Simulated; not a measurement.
# Ir wire along [110], 9 atoms a period: bands by functional and under strain, part 2 of 3

What gap, if any, does the Ir wire along [110], 9 atoms a period have, and how does it change with the functional and under strain?

DFT PBE, plane waves, PAW; relaxation of a wire's period (the session's first sound run).

So far. Step 2 (Relaxation of atoms and period): The cell's length comes to 2.661 Å with no moment.

### Step 3. The wire at its relaxed period

This step: DFT PBE, plane waves, PAW; bands of a perfect wire.

At the relaxed period the bands are computed along the axis; those that cross an energy going forward count the channels that a perfect wire would open there.

File input.yaml:

```yaml
crystal:
  lattice:
    - [14.54, 0.0, 0.0]
    - [0.0, 12.273, 0.0]
    - [0.0, 0.0, 2.6610814719]
  atoms:
    - { symbol: Ir, position: [0.253012778, 0.5, 0.0] }
    - { symbol: Ir, position: [0.5, 0.282147143, 0.0] }
    - { symbol: Ir, position: [0.5, 0.5, 0.0] }
    - { symbol: Ir, position: [0.746987222, 0.5, 0.0] }
    - { symbol: Ir, position: [0.371476206, 0.384714242, 0.5] }
    - { symbol: Ir, position: [0.371476206, 0.615285758, 0.5] }
    - { symbol: Ir, position: [0.628523794, 0.384714242, 0.5] }
    - { symbol: Ir, position: [0.628523794, 0.615285758, 0.5] }
    - { symbol: Ir, position: [0.5, 0.717852857, 0.0] }
kpoints:
  mp_grid: { grid: [1, 1, 31] }
  band_path: { path: ["Γ", Z], npoints: 50 }
scf:
  occupations: { method: fermi_dirac, width: 0.05 }
hamiltonian:
  xc: pbe
output:
  dos: { e_range: [-5, 4] }
  write_potential: true
  write_density: true
  volumetric_format: npy
  elf: true
```

Started as:

```console
> dft run input.yaml --threads 4 --pin off --max-ram 16384MiB --backend cpu --events-out ev --progress --plain --runs-dir out
```

Numbers of over 12 decimals in the logs are rounded to 6 here.

What it wrote:

```text
[...]
Crystal: 9 atoms, lattice volume = 474.868 Å³
Basis set: ecut = 420 eV, 9317 PW (Γ)
Bands: 92, of which v1, the nominal top of the filled ones, is band 77 counted from 1 (76 counted from 0)
Symmetry: 8 space group operations
[...]
k-points: 16 of 31
[...]
SCF iter   1: F=—  HF=-107406.816113 eV  |F-HF|=—  |Δ(HF+E_count)|=         —  Δρ=1.12e-2  dr2=1.82e0  ethr=1.77e-3  ⟨swp⟩=8.4  Hψ=6385  notcnv=0  defer=11
[...]
SCF iter  10: F=-107406.732793 eV  HF=-107406.732793 eV  |F-HF|=8.00e-10  |Δ(HF+E_count)|=   2.39e-8  Δρ=1.14e-6  dr2=1.24e-8  ethr=6.54e-11  ⟨swp⟩=2.6  Hψ=2933  notcnv=0
SCF 1 converged in 10 iterations: F = -107406.732793 eV  dr2 = 1.24e-8
[...]
NSCF: frozen V_eff on 51 k-points
WARN: The output density's exchange-correlation potential varies sharply where the density is thin. Do not read a vacuum level from v_tot or v_xc, or from such a field of the output density. On a cell that repeats whose density bears no net charge and no dipole along the vacuum's axis use v_es (v_loc + v_h of the components); under efield.dipole_correction with no amplitude use v_es + v_field, which holds any externa [...]
SCF converged after 10 iterations
Free energy (F): -107406.732793 eV
[...]
Internal energy: -107406.612955 eV  (E = F + TS)
E sigma→0 (E₀):  -107406.672874 eV
Entropy (-TS):   -0.119838 eV (-13.315 meV/atom)
Fermi energy:    3.163356 eV
[...]
--- Band table (eV; the first three rows and the last of 16) ---
  k-point 0: bands = [... 73 lower, 2.5154, 2.6288, 2.8384, 2.8911, 3.0245, 3.0542, 3.2540, 3.3277, ... 11 higher]
  k-point 1: bands = [... 73 lower, 2.4757, 2.6465, 2.7980, 2.9094, 3.0401, 3.1923, 3.3143, 3.4376, ... 11 higher]
  k-point 2: bands = [... 73 lower, 2.3846, 2.6515, 2.7353, 2.9508, 3.0766, 3.3717, 3.4010, 3.5343, ... 11 higher]
  k-point 15: bands = [... 73 lower, 3.6074, 3.6591, 3.7189, 3.7602, 4.1389, 4.2666, 4.3017, 4.6491, ... 11 higher]
```

Run time: 30 s. Hardware: 4 threads of Arm Neoverse V2, shared host; peak memory 1.8 GiB.

This step gave:

- energy at zero smearing: -107406.6729 eV
- band gap: 0 eV

The electronic bands at the labelled points (eV, zero at the Fermi level):

```csv
point,band 75,band 76,band 77,band 78,band 79,band 80,band 81,band 82
Γ,-0.53,-0.33,-0.27,-0.14,-0.11,0.09,0.16,0.55
halfway,-0.62,-0.34,-0.24,-0.15,-0.12,0.28,0.33,0.53
Z,0.51,0.56,0.60,0.99,1.11,1.16,1.50,2.05
```

ELF in the ca plane at fractional y = 0.500, with atoms of Ir within 0.2 Å of it. It is the smooth field of the valence electrons, not physical close to the nuclei.

Values, 24 rows by 14 columns, each cell a mean:
```
0.00 0.00 0.00 0.00 0.00 0.00 0.00 0.00 0.00 0.00 0.00 0.00 0.00 0.00
0.05 0.05 0.05 0.05 0.04 0.04 0.04 0.04 0.04 0.04 0.04 0.05 0.05 0.05
0.17 0.17 0.17 0.16 0.15 0.14 0.14 0.14 0.14 0.14 0.15 0.16 0.17 0.17
0.33 0.32 0.31 0.29 0.28 0.28 0.29 0.30 0.29 0.28 0.28 0.29 0.31 0.32
0.56 0.54 0.48 0.41 0.34 0.34 0.39 0.41 0.39 0.34 0.34 0.41 0.48 0.54
0.49 0.57 0.66 0.62 0.47 0.33 0.36 0.42 0.36 0.33 0.47 0.62 0.66 0.57
0.57 0.61 0.66 0.58 0.40 0.26 0.27 0.31 0.27 0.26 0.40 0.58 0.66 0.61
0.41 0.40 0.36 0.31 0.28 0.27 0.27 0.27 0.27 0.27 0.28 0.31 0.36 0.40
0.18 0.18 0.20 0.22 0.24 0.25 0.26 0.27 0.26 0.25 0.24 0.22 0.20 0.18
0.19 0.20 0.21 0.23 0.24 0.25 0.25 0.25 0.25 0.25 0.24 0.23 0.21 0.20
0.51 0.48 0.40 0.31 0.25 0.24 0.26 0.27 0.26 0.24 0.25 0.31 0.40 0.48
0.47 0.55 0.64 0.61 0.45 0.31 0.30 0.34 0.30 0.31 0.45 0.61 0.64 0.55
0.59 0.61 0.61 0.52 0.37 0.27 0.28 0.32 0.28 0.27 0.37 0.52 0.61 0.61
0.37 0.35 0.30 0.26 0.24 0.25 0.25 0.25 0.25 0.25 0.24 0.26 0.30 0.35
0.16 0.17 0.19 0.21 0.23 0.25 0.25 0.26 0.25 0.25 0.23 0.21 0.19 0.17
0.22 0.22 0.23 0.24 0.25 0.26 0.26 0.27 0.26 0.26 0.25 0.24 0.23 0.22
0.55 0.53 0.48 0.38 0.29 0.26 0.27 0.28 0.27 0.26 0.29 0.38 0.48 0.53
0.45 0.55 0.66 0.63 0.46 0.29 0.29 0.35 0.29 0.29 0.46 0.63 0.66 0.55
0.61 0.63 0.64 0.57 0.43 0.34 0.38 0.44 0.38 0.34 0.43 0.57 0.64 0.63
0.46 0.44 0.40 0.35 0.33 0.34 0.37 0.38 0.37 0.34 0.33 0.35 0.40 0.44
0.28 0.28 0.27 0.25 0.24 0.24 0.24 0.24 0.24 0.24 0.24 0.25 0.27 0.28
0.12 0.12 0.12 0.11 0.11 0.10 0.10 0.10 0.10 0.10 0.11 0.11 0.12 0.12
0.03 0.03 0.03 0.02 0.02 0.02 0.02 0.02 0.02 0.02 0.02 0.02 0.03 0.03
0.00 0.00 0.00 0.00 0.00 0.00 0.00 0.00 0.00 0.00 0.00 0.00 0.00 0.00
```
Columns run along c (2.7 Å), rows up along a (14.5 Å). Atoms in or near the plane, at fractional coordinates: Ir at (0.00, 0.25), Ir at (0.00, 0.50), Ir at (0.00, 0.75).

Valence density in the ca plane at fractional y = 0.500, with atoms of Ir within 0.2 Å of it. It is the smooth field of the valence electrons, not physical close to the nuclei.

Ten even steps from '_' (0.0 e/Å³) to '@' (8.7 e/Å³), each cell a mean:
```
____________________________
____________________________
____________________________
____________________________
::::....______________....::
@@@@##==::__________::==##@@
%%%%**==..__________..==**%%
......__________________....
____________________________
____________________________
--::....______________....::
@@@@##==::__________::==##@@
%%##**--..__________..--**##
....______________________..
____________________________
____________________________
----::..______________..::--
@@@@%%++::..______..::++%%@@
####++--..__________..--++##
..__________________________
____________________________
____________________________
____________________________
____________________________
```
Columns run along c (2.7 Å), rows up along a (14.5 Å). Atoms in or near the plane, at fractional coordinates: Ir at (0.00, 0.25), Ir at (0.00, 0.50), Ir at (0.00, 0.75).

Electrostatic potential energy in the ca plane at fractional y = 0.500, with atoms of Ir within 0.2 Å of it. With pseudopotentials it is smooth inside the atoms' cores, unlike the true potential.

Values in eV, 24 rows by 14 columns, each cell a mean:
```
  8   8   8   8   8   8   8   8   8   8   8   8   8   8
  8   8   8   8   8   8   8   8   8   8   8   8   8   8
  8   8   8   8   8   8   8   8   8   8   8   8   8   8
  4   4   5   6   6   7   7   7   7   7   6   6   5   4
-25 -23 -18 -10  -3   2   4   5   4   2  -3 -10 -18 -23
-67 -66 -60 -47 -28 -10  -1   1  -1 -10 -28 -47 -60 -66
-63 -61 -55 -42 -24  -8  -1   1  -1  -8 -24 -42 -55 -61
-16 -14 -10  -5  -1   2   3   3   3   2  -1  -5 -10 -14
  5   4   4   4   3   3   2   2   2   3   3   4   4   4
  2   3   3   3   3   3   3   3   3   3   3   3   3   3
-31 -29 -23 -14  -6   0   2   3   2   0  -6 -14 -23 -29
-68 -67 -63 -50 -31 -12  -2   0  -2 -12 -31 -50 -63 -67
-62 -60 -54 -41 -23  -8  -1   1  -1  -8 -23 -41 -54 -60
-14 -13  -9  -5  -1   2   3   3   3   2  -1  -5  -9 -13
  4   4   4   4   4   3   3   2   3   3   4   4   4   4
  2   3   3   3   3   3   3   2   3   3   3   3   3   3
-33 -31 -25 -16  -6  -1   2   3   2  -1  -6 -16 -25 -31
-68 -68 -63 -50 -31 -12  -2   0  -2 -12 -31 -50 -63 -68
-59 -57 -50 -37 -20  -6   1   2   1  -6 -20 -37 -50 -57
-10  -9  -5  -1   2   4   6   6   6   4   2  -1  -5  -9
  6   6   6   7   7   7   8   8   8   7   7   7   6   6
  8   8   8   8   8   8   8   8   8   8   8   8   8   8
  8   8   8   8   8   8   8   8   8   8   8   8   8   8
  8   8   8   8   8   8   8   8   8   8   8   8   8   8
```
Columns run along c (2.7 Å; values clipped at the 3rd and 97th percentile), rows up along a (14.5 Å). Atoms in or near the plane, at fractional coordinates: Ir at (0.00, 0.25), Ir at (0.00, 0.50), Ir at (0.00, 0.75).

Between Γ and Z the bands cross the Fermi level 12 times, so a perfect wire would conduct at least 12 G₀, with spin left out.

### Step 4. Another level of theory, k-mesh 1×1×23

This step: DFT LDA, plane waves, PAW; bands of a perfect wire at the PBE geometry.

The atoms stay at the PBE geometry and the functional changes. At fixed atoms LDA and the gradient-corrected functionals usually give like bands; this run checks that. Against the first PBE run of this kind, the mesh along the wire has 23 points against 31.

input.yaml: that of step 3 with these lines changed.

```diff
@@ -16,3 +16,3 @@
 kpoints:
-  mp_grid: { grid: [1, 1, 31] }
+  mp_grid: { grid: [1, 1, 23] }
   band_path: { path: ["Γ", Z], npoints: 50 }
@@ -21,8 +21,2 @@
 hamiltonian:
-  xc: pbe
-output:
-  dos: { e_range: [-5, 4] }
-  write_potential: true
-  write_density: true
-  volumetric_format: npy
-  elf: true
+  xc: lda
```

What it wrote:

```text
[...]
Crystal: 9 atoms, lattice volume = 474.868 Å³
Basis set: ecut = 420 eV, 9317 PW (Γ)
Bands: 92, of which v1, the nominal top of the filled ones, is band 77 counted from 1 (76 counted from 0)
Symmetry: 8 space group operations
[...]
k-points: 12 of 23
[...]
SCF iter   1: F=—  HF=-104957.041846 eV  |F-HF|=—  |Δ(HF+E_count)|=         —  Δρ=1.13e-2  dr2=1.66e0  ethr=1.77e-3  ⟨swp⟩=8.3  Hψ=4785  notcnv=0  defer=10
[...]
SCF iter  10: F=-104956.938864 eV  HF=-104956.938864 eV  |F-HF|=1.27e-9  |Δ(HF+E_count)|=   1.43e-8  Δρ=1.45e-6  dr2=2.31e-8  ethr=6.54e-11  ⟨swp⟩=10.8  Hψ=2974  notcnv=0
SCF 1 converged in 10 iterations: F = -104956.938864 eV  dr2 = 2.31e-8
[...]
SCF converged after 10 iterations
Free energy (F): -104956.938864 eV
[...]
Internal energy: -104956.813093 eV  (E = F + TS)
E sigma→0 (E₀):  -104956.875979 eV
Entropy (-TS):   -0.125771 eV (-13.975 meV/atom)
Fermi energy:    2.816340 eV
[...]
--- Band table (eV; the first three rows and the last of 12) ---
  k-point 0: bands = [... 73 lower, 2.1658, 2.2744, 2.4958, 2.5477, 2.6820, 2.7066, 2.8967, 2.9874, ... 11 higher]
  k-point 1: bands = [... 73 lower, 2.0989, 2.3058, 2.4415, 2.5789, 2.7047, 2.9150, 3.0104, 3.1679, ... 11 higher]
  k-point 2: bands = [... 73 lower, 1.9690, 2.2759, 2.3672, 2.6306, 2.7623, 2.8484, 3.0957, 3.1041, ... 11 higher]
  k-point 11: bands = [... 73 lower, 3.2455, 3.3073, 3.3591, 3.3934, 3.7737, 3.8938, 3.9232, 4.2885, ... 11 higher]
```

Elapsed: 23 s, on 4 threads; peak memory 1.6 GiB.

Numbers from this step:

```
energy at zero smearing : -104956.8760 eV
```

Electronic bands along the path, in eV, zero at the Fermi level:

```csv
point,band 75,band 76,band 77,band 78,band 79,band 80,band 81,band 82
Γ,-0.54,-0.32,-0.27,-0.13,-0.11,0.08,0.17,0.56
halfway,-0.63,-0.34,-0.22,-0.15,-0.12,0.28,0.33,0.51
Z,0.51,0.54,0.58,0.98,1.08,1.14,1.50,2.06
```

Bands cross the Fermi level, as under PBE at the relaxed period.

### Step 5. Levels at the same atoms, k-mesh 1×1×23

This step: DFT PBEsol, plane waves, PAW; bands of a perfect wire at the PBE geometry.

The atoms stay at the PBE geometry and the functional changes. At fixed atoms LDA and the gradient-corrected functionals usually give like bands; this run checks that. Against the first PBE run of this kind, the mesh along the wire has 23 points against 31.

input.yaml: that of step 4 with these lines changed.

```diff
@@ -21,2 +21,2 @@
 hamiltonian:
-  xc: lda
+  xc: pbesol
```

What it wrote:

```text
[...]
Crystal: 9 atoms, lattice volume = 474.868 Å³
Basis set: ecut = 420 eV, 9317 PW (Γ)
Bands: 92, of which v1, the nominal top of the filled ones, is band 77 counted from 1 (76 counted from 0)
Symmetry: 8 space group operations
[...]
k-points: 12 of 23
[...]
--- Band table (eV; the first three rows and the last of 12) ---
  k-point 0: bands = [... 73 lower, 2.3918, 2.5022, 2.7210, 2.7705, 2.9047, 2.9328, 3.1265, 3.2150, ... 11 higher]
  k-point 1: bands = [... 73 lower, 2.3235, 2.5295, 2.6619, 2.8019, 2.9313, 3.1425, 3.2404, 3.3965, ... 11 higher]
  k-point 2: bands = [... 73 lower, 2.1917, 2.4961, 2.5858, 2.8533, 2.9906, 3.0706, 3.3134, 3.3333, ... 11 higher]
  k-point 11: bands = [... 73 lower, 3.4761, 3.5309, 3.5889, 3.6285, 4.0058, 4.1326, 4.1600, 4.5192, ... 11 higher]
[key lines of the parts left out:]
SCF converged after 10 iterations
Free energy (F): -106178.496877 eV
Fermi energy:    3.040358 eV
```

The job ended after 23 s (4 threads; peak memory 1.6 GiB; 92 s of CPU time).

Bands cross the Fermi level, as under PBE at the relaxed period.

### Step 6. Levels at the same atoms, cutoff 500 eV, k-mesh 1×1×23

This step: DFT r2SCAN, plane waves, PAW; bands of a perfect wire at the PBE geometry.

The atoms stay at the PBE geometry and the functional changes. r2SCAN also reads the kinetic-energy density; it often gives larger moments and wider gaps than PBE, at a higher cost. Against the first PBE run of this kind, the cutoff is 500 eV against 420 and the mesh along the wire has 23 points against 31.

input.yaml: that of step 5 with these lines changed.

```diff
@@ -21,2 +21,2 @@
 hamiltonian:
-  xc: pbesol
+  xc: r2scan
```

What it wrote:

```text
[...]
Crystal: 9 atoms, lattice volume = 474.868 Å³
Basis set: ecut = 500 eV, 12005 PW (Γ), exchange–correlation on 432×360×80 points (64 copies of the dense FFT grid, shifted against one another)
Bands: 92, of which v1, the nominal top of the filled ones, is band 77 counted from 1 (76 counted from 0)
Symmetry: 8 space group operations
[...]
k-points: 12 of 23
[...]
--- Band table (eV; the first three rows and the last of 12) ---
  k-point 0: bands = [... 73 lower, 2.3998, 2.5207, 2.7504, 2.7691, 2.9111, 2.9595, 3.2328, 3.2755, ... 11 higher]
  k-point 1: bands = [... 73 lower, 2.3288, 2.5349, 2.6545, 2.8072, 2.9651, 3.1979, 3.3458, 3.4658, ... 11 higher]
  k-point 2: bands = [... 73 lower, 2.1930, 2.4922, 2.5597, 2.8673, 3.0362, 3.1196, 3.3687, 3.4186, ... 11 higher]
  k-point 11: bands = [... 73 lower, 3.5809, 3.5857, 3.7178, 3.7804, 4.1137, 4.2927, 4.2956, 4.6027, ... 11 higher]
[key lines of the parts left out:]
SCF converged after 10 iterations
Free energy (F): -107526.504001 eV
Fermi energy:    3.081415 eV
```

The job ended after 43 s (4 threads; peak memory 2.5 GiB; 2.8 min of CPU time).

The electronic bands at the labelled points (eV, zero at the Fermi level):

```csv
point,band 75,band 76,band 77,band 78,band 79,band 80,band 81,band 82
Γ,-0.56,-0.33,-0.31,-0.17,-0.12,0.15,0.19,0.54
halfway,-0.62,-0.35,-0.30,-0.15,-0.12,0.32,0.37,0.59
Z,0.52,0.64,0.70,1.06,1.22,1.25,1.55,2.15
```

Bands cross the Fermi level, as under PBE at the relaxed period.

### Step 7. With spin-orbit coupling, k-mesh 1×1×19

This step: DFT PBE, plane waves, fully relativistic PAW; bands of a perfect wire with spin-orbit coupling.

Spin-orbit coupling mixes the spins and splits bands that cross or touch without it, so it can open or close channels. Fully relativistic datasets take the place of the scalar ones. Against the first PBE run of this kind, the mesh along the wire has 19 points against 31.

input.yaml: that of step 6 with these lines changed.

```diff
@@ -16,3 +16,3 @@
 kpoints:
-  mp_grid: { grid: [1, 1, 23] }
+  mp_grid: { grid: [1, 1, 19] }
   band_path: { path: ["Γ", Z], npoints: 50 }
@@ -21,2 +21,6 @@
 hamiltonian:
-  xc: r2scan
+  xc: pbe
+  pseudopotentials: { kind: paw_fr }
+magnetization:
+  noncollinear: true
+  spin_orbit: true
```

What it wrote:

```text
[...]
non-collinear run that drives no moment, with spin-orbit: no starting moment large enough to seed its density (crystal.atoms[].spin), no starting occupations that ask for one, no magnetisation constraint and no magnetic field, so the semilocal B_xc is pinned to zero
Crystal: 9 atoms, lattice volume = 474.868 Å³
Basis set: ecut = 420 eV, 9317 PW (Γ)
[...]
k-point 0: bands = [... 149 lower, 2.5848, 2.9101, 2.9101, 3.0580, 3.0580, 3.1103, 3.1103, 3.1250, ... 27 higher]
  k-point 1: bands = [... 149 lower, 2.6931, 2.7872, 2.7872, 3.0010, 3.0010, 3.1287, 3.1287, 3.2286, ... 27 higher]
  k-point 2: bands = [... 149 lower, 2.5951, 2.7580, 2.7580, 2.9833, 2.9833, 3.0277, 3.0277, 3.2061, ... 27 higher]
  k-point 9: bands = [... 149 lower, 3.6883, 3.7447, 3.7447, 3.8936, 3.8936, 4.2587, 4.2587, 4.2830, ... 27 higher]
[key lines of the parts left out:]
SCF converged after 10 iterations
Magnetization: |M| = 0.0000 μB,  M = (+0.0000, +0.0000, +0.0000) μB
Free energy (F): -107693.754588 eV
Fermi energy:    3.192956 eV
```

Elapsed: 6.6 min, on 4 threads; peak memory 6.3 GiB.

Numbers from this step:

```yaml
energy_at_zero_smearing: -107693.6973 eV
```

The electronic bands at the labelled points (eV, zero at the Fermi level):

```csv
point,band 149,band 150,band 151,band 152,band 157,band 158,band 159,band 160
Γ,-0.61,-0.61,-0.28,-0.28,-0.07,-0.07,-0.04,-0.04
halfway,-0.61,-0.61,-0.36,-0.36,0.10,0.10,0.27,0.27
Z,0.53,0.53,0.55,0.55,1.12,1.12,1.26,1.26
```

Bands cross the Fermi level, as under PBE at the relaxed period, with no moment.

[end of part 2 of 3]

[Logs are printed without paths, hosts, clocks, repeated set-up lines and the standing remarks that a program may print on its own settings, such as how far it seeks lower states.]

[Hosts, paths, dates, database ids (printed as entryN), source tags and the programs' standing remarks are cut or masked in the printed files.]
